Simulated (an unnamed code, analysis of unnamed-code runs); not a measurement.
# Moving an added hole between N sites in Si3N4 (P6_3/m)

Question: does an added hole stay on the N atom where it is started in Si3N4 (P6_3/m), and if so, how high is the barrier for a hop to another N site nearby? Model: a cell of 56 host atoms.

Program: the unnamed code. Level of theory: plane-wave PAW DFT, PBEsol+U; relaxation of all atoms of a supercell at fixed charge in a uniform background; PAW set soft_1. Results are calculated unless marked as measured.

### Step 1. Set-up

The cell holds 56 atoms: 24 Si and 32 N. Cell: a = 7.624 Å, b = 7.624 Å, c = 11.641 Å, α = 90.0°, β = 90.0°, γ = 120.0°. It derives from Si3N4 (space group P6_3/m). Nearest the centre at fractional (0.332, 0.484, 0.438): Si18 at 1.04 Å, N26 at 1.39 Å, N21 at 1.39 Å, Si19 at 2.09 Å, N27 at 2.47 Å, N41 at 2.47 Å, Si16 at 2.68 Å, Si30 at 2.68 Å.

Coordinates:

```xyz
56
Lattice="7.6245 0.0000 0.0000 -3.8122 6.6030 0.0000 0.0000 0.0000 11.6410" Properties=species:S:1:pos:R:3 pbc="T T T"
Si   -1.3768    5.4544    2.1827
Si    2.2124    1.5348    0.7276
Si    4.0352    3.9196    0.7276
Si   -0.2230    2.6834    2.1827
Si    1.5999    5.0681    2.1827
Si    5.1891    1.1485    0.7276
N     0.0000    4.4020    2.1827
N     3.8122    2.2010    0.7276
N     4.8445    4.4239    2.1827
N    -1.4090    6.4074    0.7276
N     2.4413    4.6195    0.7276
N     1.3710    1.9835    2.1827
N    -1.0323    2.1790    0.7276
N     5.2212    0.1956    2.1827
Si   -1.3768    5.4544    5.0929
Si    2.2124    1.5348    3.6378
Si    4.0352    3.9196    3.6378
Si   -0.2230    2.6834    5.0929
Si    1.5999    5.0681    5.0929
Si    5.1891    1.1485    3.6378
N     0.0000    4.4020    5.0929
N     3.8122    2.2010    3.6378
N     4.8445    4.4239    5.0929
N    -1.4090    6.4074    3.6378
N     2.4413    4.6195    3.6378
N     1.3710    1.9835    5.0929
N    -1.0323    2.1790    3.6378
N     5.2212    0.1956    5.0929
Si   -1.3768    5.4544    8.0032
Si    2.2124    1.5348    6.5481
Si    4.0352    3.9196    6.5481
Si   -0.2230    2.6834    8.0032
Si    1.5999    5.0681    8.0032
Si    5.1891    1.1485    6.5481
N     0.0000    4.4020    8.0032
N     3.8122    2.2010    6.5481
N     4.8445    4.4239    8.0032
N    -1.4090    6.4074    6.5481
N     2.4413    4.6195    6.5481
N     1.3710    1.9835    8.0032
N    -1.0323    2.1790    6.5481
N     5.2212    0.1956    8.0032
Si   -1.3768    5.4544   10.9135
Si    2.2124    1.5348    9.4583
Si    4.0352    3.9196    9.4583
Si   -0.2230    2.6834   10.9135
Si    1.5999    5.0681   10.9135
Si    5.1891    1.1485    9.4583
N     0.0000    4.4020   10.9135
N     3.8122    2.2010    9.4583
N     4.8445    4.4239   10.9135
N    -1.4090    6.4074    9.4583
N     2.4413    4.6195    9.4583
N     1.3710    1.9835   10.9135
N    -1.0323    2.1790    9.4583
N     5.2212    0.1956   10.9135
```

Hubbard terms: N p 7.0 eV. They were chosen, not fitted, to curb self-interaction in the shells named, the trial site's among them. The two sites are N26 and N21. The cell's shortest repeat is 7.6 Å.

### Step 2. The cell without the carrier

The neutral cell is relaxed first, from small random displacements, so that bond lengths and moments with the carrier can be set beside those of a relaxed cell without it.

The input, neutral.relax/input.yaml:

```yaml
crystal:
  lattice:
    - [7.62445725, 0.0, 0.0]
    - [-3.81222863, 6.60297367, 0.0]
    - [0.0, 0.0, 11.6410231]
  atoms:
    - { symbol: Si, position: [0.232445, 0.826056, 0.1875] }
    - { symbol: Si, position: [0.40639, 0.232445, 0.0625] }
    - { symbol: Si, position: [0.826056, 0.59361, 0.0625] }
    - { symbol: Si, position: [0.173944, 0.40639, 0.1875] }
    - { symbol: Si, position: [0.59361, 0.767555, 0.1875] }
    - { symbol: Si, position: [0.767555, 0.173944, 0.0625] }
    - { symbol: "N", position: [0.333333, 0.666667, 0.1875] }
    - { symbol: "N", position: [0.666667, 0.333333, 0.0625] }
    - { symbol: "N", position: [0.970384, 0.669991, 0.1875] }
    - { symbol: "N", position: [0.300393, 0.970384, 0.0625] }
    - { symbol: "N", position: [0.669991, 0.699607, 0.0625] }
    - { symbol: "N", position: [0.330009, 0.300393, 0.1875] }
    - { symbol: "N", position: [0.029616, 0.330009, 0.0625] }
    - { symbol: "N", position: [0.699607, 0.029616, 0.1875] }
    - { symbol: Si, position: [0.232445, 0.826056, 0.4375] }
    - { symbol: Si, position: [0.40639, 0.232445, 0.3125] }
    - { symbol: Si, position: [0.826056, 0.59361, 0.3125] }
    - { symbol: Si, position: [0.173944, 0.40639, 0.4375] }
    - { symbol: Si, position: [0.59361, 0.767555, 0.4375] }
    - { symbol: Si, position: [0.767555, 0.173944, 0.3125] }
    - { symbol: "N", position: [0.333333, 0.666667, 0.4375] }
    - { symbol: "N", position: [0.666667, 0.333333, 0.3125] }
    - { symbol: "N", position: [0.970384, 0.669991, 0.4375] }
    - { symbol: "N", position: [0.300393, 0.970384, 0.3125] }
    - { symbol: "N", position: [0.669991, 0.699607, 0.3125] }
    - { symbol: "N", position: [0.330009, 0.300393, 0.4375] }
    - { symbol: "N", position: [0.029616, 0.330009, 0.3125] }
    - { symbol: "N", position: [0.699607, 0.029616, 0.4375] }
    - { symbol: Si, position: [0.232445, 0.826056, 0.6875] }
    - { symbol: Si, position: [0.40639, 0.232445, 0.5625] }
    - { symbol: Si, position: [0.826056, 0.59361, 0.5625] }
    - { symbol: Si, position: [0.173944, 0.40639, 0.6875] }
    - { symbol: Si, position: [0.59361, 0.767555, 0.6875] }
    - { symbol: Si, position: [0.767555, 0.173944, 0.5625] }
    - { symbol: "N", position: [0.333333, 0.666667, 0.6875] }
    - { symbol: "N", position: [0.666667, 0.333333, 0.5625] }
    - { symbol: "N", position: [0.970384, 0.669991, 0.6875] }
    - { symbol: "N", position: [0.300393, 0.970384, 0.5625] }
    - { symbol: "N", position: [0.669991, 0.699607, 0.5625] }
    - { symbol: "N", position: [0.330009, 0.300393, 0.6875] }
    - { symbol: "N", position: [0.029616, 0.330009, 0.5625] }
    - { symbol: "N", position: [0.699607, 0.029616, 0.6875] }
    - { symbol: Si, position: [0.232445, 0.826056, 0.9375] }
    - { symbol: Si, position: [0.40639, 0.232445, 0.8125] }
    - { symbol: Si, position: [0.826056, 0.59361, 0.8125] }
    - { symbol: Si, position: [0.173944, 0.40639, 0.9375] }
    - { symbol: Si, position: [0.59361, 0.767555, 0.9375] }
    - { symbol: Si, position: [0.767555, 0.173944, 0.8125] }
    - { symbol: "N", position: [0.333333, 0.666667, 0.9375] }
    - { symbol: "N", position: [0.666667, 0.333333, 0.8125] }
    - { symbol: "N", position: [0.970384, 0.669991, 0.9375] }
    - { symbol: "N", position: [0.300393, 0.970384, 0.8125] }
    - { symbol: "N", position: [0.669991, 0.699607, 0.8125] }
    - { symbol: "N", position: [0.330009, 0.300393, 0.9375] }
    - { symbol: "N", position: [0.029616, 0.330009, 0.8125] }
    - { symbol: "N", position: [0.699607, 0.029616, 0.9375] }
basis:
  ecutwfc: 420
  xc_grid: 2
hamiltonian:
  xc: pbesol
  hubbard:
    sites: [{ species: "N", l: p, u_eff: 7.0 }]
    projectors: ortho-atomic
  pseudopotentials: { kind: paw, paw: { folder: soft_1 }, xc_functional: pbe }
kpoints:
  mp_grid: { grid: [1, 1, 1] }
scf:
  occupations: { method: fermi_dirac, width: 0.01 }
  max_iter: 120
  lower_state_search: "off"
output:
  forces: true
relax:
  f_tol: 0.02
  max_steps: 70
  random_displacement: { amplitude: 0.04, seed: 7373 }
checkpoint:
  write: "../neutral.relax.run"
  compress: false
  write_wavefunctions: true
  write_every: 100000
```

Launch:

```
$ dft run input.yaml --threads 4 --pin off --max-ram 9420MiB --backend cpu --events-out ev --progress --plain --runs-dir out
```

Numbers of over 12 decimals in the logs are rounded to 6 here.

Log:

```text
[... repeated set-up lines and file paths are left out, and long positions are rounded to six places ...]
Engine: dft, aarch64-unknown-linux-gnu
Pseudopotentials: kind: paw
Pseudopotential: Si, paw, valence charge 4, recommended cutoff 420 eV (normal), soft_1/Si.paw
Pseudopotential: N, paw, valence charge 5, recommended cutoff 420 eV (normal), soft_1/N.paw
Functional definition: PBEsol
  exchange = pbesol_x
  correlation = pbesol_c
Crystal: 56 atoms, lattice volume = 586.057 Å³
Basis set: ecut = 420 eV, 11469 PW (Γ), exchange–correlation on 108×108×160 points (8 copies of the dense FFT grid, shifted against one another)
Bands: 184, of which v1, the nominal top of the filled ones, is band 128 counted from 1 (127 counted from 0)
Symmetry: 1 space group operations
k-points: 1
Non-local potential: Si, projectors of the file, l = 0: 2, l = 1: 2, l = 2: 1
Non-local potential: N, projectors of the file, l = 0: 2, l = 1: 2, l = 2: 1
PAW form: soft (Blöchl's): semilocal exchange-correlation on the pseudo side does not see the compensation charge
PAW frozen core: Si, regenerated for the run's functional, and the local potential with it (the file was generated under x = pbe(κ = 0.804, μ = 0.219515), c = pbe(β = 0.066725))
PAW frozen core: N, regenerated for the run's functional, and the local potential with it (the file was generated under x = pbe(κ = 0.804, μ = 0.219515), c = pbe(β = 0.066725))
PAW one-centre angular grid: Si, 110 points (default); XC on 64 Gauss nodes
PAW one-centre angular grid: N, 110 points (default); XC on 64 Gauss nodes
[...]
[... 1 atom left out ...]
  atom  21  N     -0.00000544    -0.00027259    -0.00007882
  [... 3 atoms left out ...]
  atom  25  N      0.00033817     0.00040478     0.00021243
  atom  26  N     -0.00030031    -0.00011066     0.00004300
  atom  27  N      0.00047571    -0.00054683    -0.00003106
  [... 2 atoms left out ...]
  atom  30  Si     0.00023250     0.00012413    -0.00024512
  [... 8 atoms left out ...]
  atom  39  N      0.00008387     0.00050477    -0.00059564
  [... 1 atom left out ...]
  atom  41  N      0.00046989    -0.00056095    -0.00017008
  [... 15 atoms left out ...]
  max |Σ_I F_I| component: 5.51e-5 eV/Å
--- Band table (eV) ---
  k-point 0: bands = ["-9.7464", "-9.0368", "-9.0368", "-8.3226", [... 176 left out ...] "16.8192", "16.8973", "16.8973", "16.8973"]
Occupation matrices written to <dir>
--- Relaxed structure (5 steps of the walk, 5 accepted, 0 SCFs on fresh bases) ---
  F+E_penalty+E_count = -26978.72450366 eV   max|allowed force component| = 9.992e-4 eV/Å
  atoms:
    - { symbol: Si, position: [0.226613, 0.820837, 0.187075] }
    - { symbol: Si, position: [0.406257, 0.226550, 0.062076] }
    [... 13 atoms left out ...]
    - { symbol: Si, position: [0.406260, 0.226554, 0.312075] }
    [... 1 atom left out ...]
    - { symbol: Si, position: [0.180188, 0.406200, 0.437074] }
    - { symbol: Si, position: [0.594828, 0.774418, 0.437075] }
    [... 1 atom left out ...]
    - { symbol: N, position: [0.333877, 0.667152, 0.437075] }
    [... 3 atoms left out ...]
    - { symbol: N, position: [0.669167, 0.704917, 0.312075] }
    - { symbol: N, position: [0.331913, 0.296044, 0.437075] }
    - { symbol: N, position: [0.036352, 0.331864, 0.312075] }
    [... 2 atoms left out ...]
    - { symbol: Si, position: [0.406259, 0.226552, 0.562076] }
    [... 8 atoms left out ...]
    - { symbol: N, position: [0.669167, 0.704918, 0.562077] }
    [... 1 atom left out ...]
    - { symbol: N, position: [0.036350, 0.331861, 0.562075] }
    [... 15 atoms left out ...]
[key lines of the parts left out:]
SCF converged after 5 iterations
Free energy (F): -26978.724504 eV
Fermi energy:    9.195626 eV
```

It took 13 s on 4 threads of Arm Neoverse V2, shared host; peak memory 0.66 GiB; 45 s of CPU time.

The largest displacement from an ideal site is 0.046 Å.

(Continued in part 2 of 3.)

[Logs are printed without paths, hosts, clocks, repeated set-up lines and the standing remarks that a program may print on its own settings, such as how far it seeks lower states.]

[Hosts, paths, dates, database ids (printed as entryN), source tags and the programs' standing remarks are cut or masked in the printed files.]
